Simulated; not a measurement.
# A breaking trace: H2, between Cu (111) faces with pyramids, part 4 of 6

When does the contact break, and what does it conduct before?

DFT PBE, plane waves, PAW; relaxation of a junction, electrodes held but for their tips (the session's first sound run).

So far, conductance of the junction (G₀): step 3 (the open system, displacement 0 Å) 0.719; step 5 (displacement 0.3 Å) 0.589; step 7 (displacement 0.6 Å) 0.424.

**8. Relaxing the junction, displacement 0.9 Å**

This step: DFT PBE, plane waves, PAW; relaxation of a junction, electrodes held but for their tips.

The electrodes are moved to a displacement of 0.9 Å, starting from the last relaxed geometry, with the added length put in thirds behind each tip atom and into one gap between the tips; the free atoms then relax.

The cell differs from the one that the last finished run ended in (c 23.279 → 23.579 Å).

Input file input.yaml:

```yaml
crystal:
  lattice:
    - [7.7003928471, 0.0, 0.0]
    - [3.8501964236, 6.6687358247, 0.0]
    - [0.0, 0.0, 23.5786238876]
  atoms:
    - { symbol: Cu, position: [0.722222222, 0.722222222, 0.0] }
    - { symbol: Cu, position: [0.722222222, 0.055555556, 0.0] }
    - { symbol: Cu, position: [0.722222222, 0.388888889, 0.0] }
    - { symbol: Cu, position: [0.055555556, 0.722222222, 0.0] }
    - { symbol: Cu, position: [0.055555556, 0.055555556, 0.0] }
    - { symbol: Cu, position: [0.055555556, 0.388888889, 0.0] }
    - { symbol: Cu, position: [0.388888889, 0.722222222, 0.0] }
    - { symbol: Cu, position: [0.388888889, 0.055555556, 0.0] }
    - { symbol: Cu, position: [0.388888889, 0.388888889, 0.0] }
    - { symbol: Cu, position: [0.833333333, 0.833333333, 0.088884809] }
    - { symbol: Cu, position: [0.833333333, 0.166666667, 0.088884809] }
    - { symbol: Cu, position: [0.833333333, 0.5, 0.088884809] }
    - { symbol: Cu, position: [0.166666667, 0.833333333, 0.088884809] }
    - { symbol: Cu, position: [0.166666667, 0.166666667, 0.088884809] }
    - { symbol: Cu, position: [0.166666667, 0.5, 0.088884809] }
    - { symbol: Cu, position: [0.5, 0.833333333, 0.088884809] }
    - { symbol: Cu, position: [0.5, 0.166666667, 0.088884809] }
    - { symbol: Cu, position: [0.5, 0.5, 0.088884809] }
    - { symbol: Cu, position: [0.944444444, 0.944444444, 0.177769618] }
    - { symbol: Cu, position: [0.944444444, 0.277777778, 0.177769618] }
    - { symbol: Cu, position: [0.944444444, 0.611111111, 0.177769618] }
    - { symbol: Cu, position: [0.277777778, 0.944444444, 0.177769618] }
    - { symbol: Cu, position: [0.277777778, 0.277777778, 0.177769618] }
    - { symbol: Cu, position: [0.277777778, 0.611111111, 0.177769618] }
    - { symbol: Cu, position: [0.611111111, 0.944444444, 0.177769618] }
    - { symbol: Cu, position: [0.611111111, 0.277777778, 0.177769618] }
    - { symbol: Cu, position: [0.611111111, 0.611111111, 0.177769618] }
    - { symbol: Cu, position: [0.392296839, 0.392296839, 0.262166] }
    - { symbol: Cu, position: [0.715406323, 0.392296839, 0.262166] }
    - { symbol: Cu, position: [0.392296839, 0.715406323, 0.262166] }
    - { symbol: Cu, position: [0.5, 0.5, 0.350681822] }
    - { symbol: H, position: [0.5, 0.5, 0.43593744] }
    - { symbol: H, position: [0.5, 0.5, 0.475177751] }
    - { symbol: Cu, position: [0.5, 0.5, 0.560433369] }
    - { symbol: Cu, position: [0.607703161, 0.607703161, 0.648949191] }
    - { symbol: Cu, position: [0.284593677, 0.607703161, 0.648949191] }
    - { symbol: Cu, position: [0.607703161, 0.284593677, 0.648949191] }
    - { symbol: Cu, position: [0.388888889, 0.388888889, 0.733345573] }
    - { symbol: Cu, position: [0.388888889, 0.722222222, 0.733345573] }
    - { symbol: Cu, position: [0.388888889, 0.055555556, 0.733345573] }
    - { symbol: Cu, position: [0.722222222, 0.388888889, 0.733345573] }
    - { symbol: Cu, position: [0.722222222, 0.722222222, 0.733345573] }
    - { symbol: Cu, position: [0.722222222, 0.055555556, 0.733345573] }
    - { symbol: Cu, position: [0.055555556, 0.388888889, 0.733345573] }
    - { symbol: Cu, position: [0.055555556, 0.722222222, 0.733345573] }
    - { symbol: Cu, position: [0.055555556, 0.055555556, 0.733345573] }
    - { symbol: Cu, position: [0.5, 0.5, 0.822230382] }
    - { symbol: Cu, position: [0.5, 0.833333333, 0.822230382] }
    - { symbol: Cu, position: [0.5, 0.166666667, 0.822230382] }
    - { symbol: Cu, position: [0.833333333, 0.5, 0.822230382] }
    - { symbol: Cu, position: [0.833333333, 0.833333333, 0.822230382] }
    - { symbol: Cu, position: [0.833333333, 0.166666667, 0.822230382] }
    - { symbol: Cu, position: [0.166666667, 0.5, 0.822230382] }
    - { symbol: Cu, position: [0.166666667, 0.833333333, 0.822230382] }
    - { symbol: Cu, position: [0.166666667, 0.166666667, 0.822230382] }
    - { symbol: Cu, position: [0.611111111, 0.611111111, 0.911115191] }
    - { symbol: Cu, position: [0.611111111, 0.944444444, 0.911115191] }
    - { symbol: Cu, position: [0.611111111, 0.277777778, 0.911115191] }
    - { symbol: Cu, position: [0.944444444, 0.611111111, 0.911115191] }
    - { symbol: Cu, position: [0.944444444, 0.944444444, 0.911115191] }
    - { symbol: Cu, position: [0.944444444, 0.277777778, 0.911115191] }
    - { symbol: Cu, position: [0.277777778, 0.611111111, 0.911115191] }
    - { symbol: Cu, position: [0.277777778, 0.944444444, 0.911115191] }
    - { symbol: Cu, position: [0.277777778, 0.277777778, 0.911115191] }
kpoints:
  mp_grid: { grid: [2, 2, 1] }
scf:
  occupations: { method: fermi_dirac, width: 0.1 }
hamiltonian:
  xc: pbe
relax:
  constraints:
    - { sites: [0, 1, 2, 3, 4, 5, 6, 7, 8, 9, 10, 11, 12, 13, 14, 15, 16, 17, 18, 19, 20, 21, 22, 23, 24, 25, 26, 37, 38, 39, 40, 41, 42, 43, 44, 45, 46, 47, 48, 49, 50, 51, 52, 53, 54, 55, 56, 57, 58, 59, 60, 61, 62, 63] }
  f_tol: 0.05
  max_steps: 45
```

The run is started by

```
$ dft run input.yaml --threads 16 --pin off --max-ram 61440MiB --backend cuda --events-out ev --progress --plain --runs-dir out --max-vram 78GiB
```

Numbers of over 12 decimals in the logs are rounded to 6 here.

The program printed:

```text
[...]
Crystal: 64 atoms, lattice volume = 1210.807 Å³
Basis set: ecut = 420 eV, 23617 PW (Γ), exchange–correlation on 108×108×320 points (8 copies of the dense FFT grid, shifted against one another)
Bands: 708, of which v1, the nominal top of the filled ones, is band 590 counted from 1 (589 counted from 0)
Symmetry: 12 space group operations
[...]
k-points: 2 of 4
[...]
- { symbol: Cu, position: [0.833333, 0.500000, 0.088885] }
    - { symbol: Cu, position: [0.166667, 0.833333, 0.088885] }
    - { symbol: Cu, position: [0.166667, 0.166667, 0.088885] }
[...]
- { symbol: H, position: [0.500000, 0.500000, 0.438643] }
    - { symbol: H, position: [0.500000, 0.500000, 0.472472] }
[...]
- { symbol: Cu, position: [0.944444, 0.277778, 0.911115] }
    - { symbol: Cu, position: [0.277778, 0.611111, 0.911115] }
    - { symbol: Cu, position: [0.277778, 0.944444, 0.911115] }
    - { symbol: Cu, position: [0.277778, 0.277778, 0.911115] }
[key lines of the parts left out:]
SCF converged after 4 iterations
```

It took 5.1 s on 1 × NVIDIA GB200 with 16 threads of Arm Neoverse V2, shared host; peak memory 1.6 GiB.

The steps of the relaxation:

| step | energy less that of the first step (eV) | largest force component (eV/Å) |
| --- | --- | --- |
| 1 | 0.0000 | 1.1375 |
| 2 | -0.0848 | 0.4461 |
| 3 | -0.1243 | 0.7117 |
| 4 | -0.1351 | 0.2414 |
| 5 | -0.1370 | 0.0053 |
| 6 | -0.1370 | 0.0053 |

The run keeps the 12 symmetry operations that it works with, so distortions that break them were not tested.

The atoms that moved most (Å):

| atom | dx | dy | dz | length |
| --- | --- | --- | --- | --- |
| Cu31 | 0.000 | 0.000 | -0.121 | 0.121 |
| Cu34 | 0.000 | 0.000 | 0.121 | 0.121 |
| H33 | 0.000 | 0.000 | -0.064 | 0.064 |
| H32 | 0.000 | 0.000 | 0.064 | 0.064 |
| Cu28 | -0.003 | -0.002 | -0.004 | 0.005 |
| Cu35 | 0.003 | 0.002 | 0.004 | 0.005 |
| Cu30 | 0.000 | 0.003 | -0.004 | 0.005 |
| Cu36 | -0.003 | 0.002 | 0.004 | 0.005 |

The largest force component on a free atom ends at 0.005 eV/Å, under the limit of 0.05. The apex atoms end 5.19 Å apart, and their nearest bridge atoms lie at 2.19 Å (Cu–H) and 2.19 Å (Cu–H).

**9. Transmission, displacement 0.9 Å**

This step: DFT PBE, plane waves, PAW; transmission of a junction between electrodes.

The transmission is computed for this geometry in the same way.

Input file input.yaml:

```yaml
crystal:
  lattice:
    - [7.7003928471, 0.0, 0.0]
    - [3.8501964236, 6.6687358247, 0.0]
    - [0.0, 0.0, 23.5786238876]
  atoms:
    - { symbol: Cu, position: [0.722222222, 0.722222222, 0.0] }
    - { symbol: Cu, position: [0.722222222, 0.055555556, 0.0] }
    - { symbol: Cu, position: [0.722222222, 0.388888889, 0.0] }
    - { symbol: Cu, position: [0.055555556, 0.722222222, 0.0] }
    - { symbol: Cu, position: [0.0555555557, 0.0555555557, 0.0] }
    - { symbol: Cu, position: [0.0555555557, 0.3888888887, 0.0] }
    - { symbol: Cu, position: [0.388888889, 0.722222222, 0.0] }
    - { symbol: Cu, position: [0.3888888887, 0.0555555557, 0.0] }
    - { symbol: Cu, position: [0.388888889, 0.388888889, 0.0] }
    - { symbol: Cu, position: [0.8333333333, 0.8333333333, 0.088884809] }
    - { symbol: Cu, position: [0.833333333, 0.166666667, 0.088884809] }
    - { symbol: Cu, position: [0.833333333, 0.5, 0.088884809] }
    - { symbol: Cu, position: [0.166666667, 0.833333333, 0.088884809] }
    - { symbol: Cu, position: [0.1666666667, 0.1666666667, 0.088884809] }
    - { symbol: Cu, position: [0.166666667, 0.5, 0.088884809] }
    - { symbol: Cu, position: [0.5, 0.833333333, 0.088884809] }
    - { symbol: Cu, position: [0.5, 0.166666667, 0.088884809] }
    - { symbol: Cu, position: [0.5, 0.5, 0.088884809] }
    - { symbol: Cu, position: [0.9444444443, 0.9444444443, 0.177769618] }
    - { symbol: Cu, position: [0.944444444, 0.277777778, 0.177769618] }
    - { symbol: Cu, position: [0.9444444443, 0.6111111113, 0.177769618] }
    - { symbol: Cu, position: [0.277777778, 0.944444444, 0.177769618] }
    - { symbol: Cu, position: [0.277777778, 0.277777778, 0.177769618] }
    - { symbol: Cu, position: [0.277777778, 0.611111111, 0.177769618] }
    - { symbol: Cu, position: [0.6111111113, 0.9444444443, 0.177769618] }
    - { symbol: Cu, position: [0.611111111, 0.277777778, 0.177769618] }
    - { symbol: Cu, position: [0.611111111, 0.611111111, 0.177769618] }
    - { symbol: Cu, position: [0.3920623786, 0.3920623786, 0.261995025] }
    - { symbol: Cu, position: [0.7158752427, 0.3920623786, 0.261995025] }
    - { symbol: Cu, position: [0.3920623786, 0.7158752427, 0.261995025] }
    - { symbol: Cu, position: [0.5, 0.5, 0.3455553185] }
    - { symbol: H, position: [0.5, 0.5, 0.4386428733] }
    - { symbol: H, position: [0.5, 0.5, 0.4724723177] }
    - { symbol: Cu, position: [0.5, 0.5, 0.5655598725] }
    - { symbol: Cu, position: [0.6079376214, 0.6079376214, 0.649120166] }
    - { symbol: Cu, position: [0.2841247573, 0.6079376214, 0.649120166] }
    - { symbol: Cu, position: [0.6079376214, 0.2841247573, 0.649120166] }
    - { symbol: Cu, position: [0.388888889, 0.388888889, 0.733345573] }
    - { symbol: Cu, position: [0.388888889, 0.722222222, 0.733345573] }
    - { symbol: Cu, position: [0.3888888887, 0.0555555557, 0.733345573] }
    - { symbol: Cu, position: [0.722222222, 0.388888889, 0.733345573] }
    - { symbol: Cu, position: [0.722222222, 0.722222222, 0.733345573] }
    - { symbol: Cu, position: [0.722222222, 0.055555556, 0.733345573] }
    - { symbol: Cu, position: [0.0555555557, 0.3888888887, 0.733345573] }
    - { symbol: Cu, position: [0.055555556, 0.722222222, 0.733345573] }
    - { symbol: Cu, position: [0.0555555557, 0.0555555557, 0.733345573] }
    - { symbol: Cu, position: [0.5, 0.5, 0.822230382] }
    - { symbol: Cu, position: [0.5, 0.833333333, 0.822230382] }
    - { symbol: Cu, position: [0.5, 0.166666667, 0.822230382] }
    - { symbol: Cu, position: [0.833333333, 0.5, 0.822230382] }
    - { symbol: Cu, position: [0.8333333333, 0.8333333333, 0.822230382] }
    - { symbol: Cu, position: [0.833333333, 0.166666667, 0.822230382] }
    - { symbol: Cu, position: [0.166666667, 0.5, 0.822230382] }
    - { symbol: Cu, position: [0.166666667, 0.833333333, 0.822230382] }
    - { symbol: Cu, position: [0.1666666667, 0.1666666667, 0.822230382] }
    - { symbol: Cu, position: [0.611111111, 0.611111111, 0.911115191] }
    - { symbol: Cu, position: [0.6111111113, 0.9444444443, 0.911115191] }
    - { symbol: Cu, position: [0.611111111, 0.277777778, 0.911115191] }
    - { symbol: Cu, position: [0.9444444443, 0.6111111113, 0.911115191] }
    - { symbol: Cu, position: [0.9444444443, 0.9444444443, 0.911115191] }
    - { symbol: Cu, position: [0.944444444, 0.277777778, 0.911115191] }
    - { symbol: Cu, position: [0.277777778, 0.611111111, 0.911115191] }
    - { symbol: Cu, position: [0.277777778, 0.944444444, 0.911115191] }
    - { symbol: Cu, position: [0.277777778, 0.277777778, 0.911115191] }
kpoints:
  mp_grid: { grid: [4, 4, 1] }
scf:
  occupations: { method: fermi_dirac, width: 0.1 }
hamiltonian:
  xc: pbe
output:
  transmission:
    leads: [[55, 0]]
    e_range: [-0.42, 0.42]
    de: 0.035
    kmesh: [4, 4]
  write_potential: true
  write_density: true
  volumetric_format: npy
```

The program printed:

```text
[...]
Crystal: 64 atoms, lattice volume = 1210.807 Å³
Basis set: ecut = 420 eV, 23617 PW (Γ)
Bands: 708, of which v1, the nominal top of the filled ones, is band 590 counted from 1 (589 counted from 0)
Symmetry: 12 space group operations
[...]
k-points: 4 of 16
[...]
transmission: 120 of 120 steps passed
[...]
SCF converged after 11 iterations
[...]
--- Transmission ---
  basis      : 451 plane waves across, 30 finite elements along
  points     : 4, standing for a mesh of 4 x 4
  on the GPU : 4 of these points
[...]
filled         : 22.1 meV over the level at which it is neutral
    channels       : 6.937500e0 a spin
[...]
junction   : crystal 0 to crystal 0, -0.35 to 21.13 Å
    transmission   : 2.243339e-1 a spin
[...]
resistance     : 2.3996e-2 Ω µm² beyond half of each lead's own
```

The job ended after 34 s (1 × NVIDIA GB200 with 16 threads; peak memory 4.8 GiB).

The conductance is 0.266 G₀; the transmission at the nearest energy alone would give 0.224 G₀, so T(E) varies within the thermal window. The conductance is 0.63 times that of the last run that gave one. The lead's Hamiltonian steps by 34.8 meV, which the program calls too much for a lead. The largest term of the program's error estimate is 36 %, from the steps of its leads' Hamiltonians or their offsets.

**10. Relaxing the junction, displacement 1.3 Å**

This step: DFT PBE, plane waves, PAW; relaxation of a junction, electrodes held but for their tips.

The electrodes are moved to a displacement of 1.3 Å, starting from the last relaxed geometry, with the added length put in thirds behind each tip atom and into one gap between the tips; the free atoms then relax.

The cell differs from the one that the last finished run ended in (c 23.579 → 23.979 Å).

Input file input.yaml:

```yaml
crystal:
  lattice:
    - [7.7003928471, 0.0, 0.0]
    - [3.8501964236, 6.6687358247, 0.0]
    - [0.0, 0.0, 23.9786238876]
  atoms:
    - { symbol: Cu, position: [0.722222222, 0.722222222, 0.0] }
    - { symbol: Cu, position: [0.722222222, 0.055555556, 0.0] }
    - { symbol: Cu, position: [0.722222222, 0.388888889, 0.0] }
    - { symbol: Cu, position: [0.055555556, 0.722222222, 0.0] }
    - { symbol: Cu, position: [0.055555556, 0.055555556, 0.0] }
    - { symbol: Cu, position: [0.055555556, 0.388888889, 0.0] }
    - { symbol: Cu, position: [0.388888889, 0.722222222, 0.0] }
    - { symbol: Cu, position: [0.388888889, 0.055555556, 0.0] }
    - { symbol: Cu, position: [0.388888889, 0.388888889, 0.0] }
    - { symbol: Cu, position: [0.833333333, 0.833333333, 0.087402075] }
    - { symbol: Cu, position: [0.833333333, 0.166666667, 0.087402075] }
    - { symbol: Cu, position: [0.833333333, 0.5, 0.087402075] }
    - { symbol: Cu, position: [0.166666667, 0.833333333, 0.087402075] }
    - { symbol: Cu, position: [0.166666667, 0.166666667, 0.087402075] }
    - { symbol: Cu, position: [0.166666667, 0.5, 0.087402075] }
    - { symbol: Cu, position: [0.5, 0.833333333, 0.087402075] }
    - { symbol: Cu, position: [0.5, 0.166666667, 0.087402075] }
    - { symbol: Cu, position: [0.5, 0.5, 0.087402075] }
    - { symbol: Cu, position: [0.944444444, 0.944444444, 0.17480415] }
    - { symbol: Cu, position: [0.944444444, 0.277777778, 0.17480415] }
    - { symbol: Cu, position: [0.944444444, 0.611111111, 0.17480415] }
    - { symbol: Cu, position: [0.277777778, 0.944444444, 0.17480415] }
    - { symbol: Cu, position: [0.277777778, 0.277777778, 0.17480415] }
    - { symbol: Cu, position: [0.277777778, 0.611111111, 0.17480415] }
    - { symbol: Cu, position: [0.611111111, 0.944444444, 0.17480415] }
    - { symbol: Cu, position: [0.611111111, 0.277777778, 0.17480415] }
    - { symbol: Cu, position: [0.611111111, 0.611111111, 0.17480415] }
    - { symbol: Cu, position: [0.392062379, 0.392062379, 0.257624549] }
    - { symbol: Cu, position: [0.715875243, 0.392062379, 0.257624549] }
    - { symbol: Cu, position: [0.392062379, 0.715875243, 0.257624549] }
    - { symbol: Cu, position: [0.5, 0.5, 0.345351437] }
    - { symbol: H, position: [0.5, 0.5, 0.43688615] }
    - { symbol: H, position: [0.5, 0.5, 0.475711775] }
    - { symbol: Cu, position: [0.5, 0.5, 0.567246488] }
    - { symbol: Cu, position: [0.607937621, 0.607937621, 0.654973377] }
    - { symbol: Cu, position: [0.284124757, 0.607937621, 0.654973377] }
    - { symbol: Cu, position: [0.607937621, 0.284124757, 0.654973377] }
    - { symbol: Cu, position: [0.388888889, 0.388888889, 0.737793775] }
    - { symbol: Cu, position: [0.388888889, 0.722222222, 0.737793775] }
    - { symbol: Cu, position: [0.388888889, 0.055555556, 0.737793775] }
    - { symbol: Cu, position: [0.722222222, 0.388888889, 0.737793775] }
    - { symbol: Cu, position: [0.722222222, 0.722222222, 0.737793775] }
    - { symbol: Cu, position: [0.722222222, 0.055555556, 0.737793775] }
    - { symbol: Cu, position: [0.055555556, 0.388888889, 0.737793775] }
    - { symbol: Cu, position: [0.055555556, 0.722222222, 0.737793775] }
    - { symbol: Cu, position: [0.055555556, 0.055555556, 0.737793775] }
    - { symbol: Cu, position: [0.5, 0.5, 0.82519585] }
    - { symbol: Cu, position: [0.5, 0.833333333, 0.82519585] }
    - { symbol: Cu, position: [0.5, 0.166666667, 0.82519585] }
    - { symbol: Cu, position: [0.833333333, 0.5, 0.82519585] }
    - { symbol: Cu, position: [0.833333333, 0.833333333, 0.82519585] }
    - { symbol: Cu, position: [0.833333333, 0.166666667, 0.82519585] }
    - { symbol: Cu, position: [0.166666667, 0.5, 0.82519585] }
    - { symbol: Cu, position: [0.166666667, 0.833333333, 0.82519585] }
    - { symbol: Cu, position: [0.166666667, 0.166666667, 0.82519585] }
    - { symbol: Cu, position: [0.611111111, 0.611111111, 0.912597925] }
    - { symbol: Cu, position: [0.611111111, 0.944444444, 0.912597925] }
    - { symbol: Cu, position: [0.611111111, 0.277777778, 0.912597925] }
    - { symbol: Cu, position: [0.944444444, 0.611111111, 0.912597925] }
    - { symbol: Cu, position: [0.944444444, 0.944444444, 0.912597925] }
    - { symbol: Cu, position: [0.944444444, 0.277777778, 0.912597925] }
    - { symbol: Cu, position: [0.277777778, 0.611111111, 0.912597925] }
    - { symbol: Cu, position: [0.277777778, 0.944444444, 0.912597925] }
    - { symbol: Cu, position: [0.277777778, 0.277777778, 0.912597925] }
kpoints:
  mp_grid: { grid: [2, 2, 1] }
scf:
  occupations: { method: fermi_dirac, width: 0.1 }
hamiltonian:
  xc: pbe
relax:
  constraints:
    - { sites: [0, 1, 2, 3, 4, 5, 6, 7, 8, 9, 10, 11, 12, 13, 14, 15, 16, 17, 18, 19, 20, 21, 22, 23, 24, 25, 26, 37, 38, 39, 40, 41, 42, 43, 44, 45, 46, 47, 48, 49, 50, 51, 52, 53, 54, 55, 56, 57, 58, 59, 60, 61, 62, 63] }
  f_tol: 0.05
  max_steps: 45
```

The program printed:

```text
[...]
Crystal: 64 atoms, lattice volume = 1231.348 Å³
Basis set: ecut = 420 eV, 24015 PW (Γ), exchange–correlation on 108×108×324 points (8 copies of the dense FFT grid, shifted against one another)
Bands: 708, of which v1, the nominal top of the filled ones, is band 590 counted from 1 (589 counted from 0)
Symmetry: 12 space group operations
[...]
k-points: 2 of 4
[...]
- { symbol: Cu, position: [0.833333, 0.500000, 0.087402] }
    - { symbol: Cu, position: [0.166667, 0.833333, 0.087402] }
    - { symbol: Cu, position: [0.166667, 0.166667, 0.087402] }
[...]
- { symbol: H, position: [0.500000, 0.500000, 0.440123] }
    - { symbol: H, position: [0.500000, 0.500000, 0.472475] }
[...]
- { symbol: Cu, position: [0.944444, 0.277777778, 0.912598] }
    - { symbol: Cu, position: [0.277778, 0.611111, 0.912598] }
    - { symbol: Cu, position: [0.277778, 0.944444, 0.912598] }
    - { symbol: Cu, position: [0.277778, 0.277778, 0.912598] }
[key lines of the parts left out:]
SCF converged after 6 iterations
```

The job ended after 4.6 s (1 × NVIDIA GB200 with 16 threads; peak memory 1.5 GiB; 11 s of CPU time).

The largest force component on a free atom ends at 0.000 eV/Å, under the limit of 0.05. The apex atoms end 5.64 Å apart, and their nearest bridge atoms lie at 2.43 Å (Cu–H) and 2.43 Å (Cu–H).

(Part 4 of 6 ends here.)

[Logs are printed without paths, hosts, clocks, repeated set-up lines and the standing remarks that a program may print on its own settings, such as how far it seeks lower states.]

[Hosts, paths, dates, database ids (printed as entryN), source tags and the programs' standing remarks are cut or masked in the printed files.]
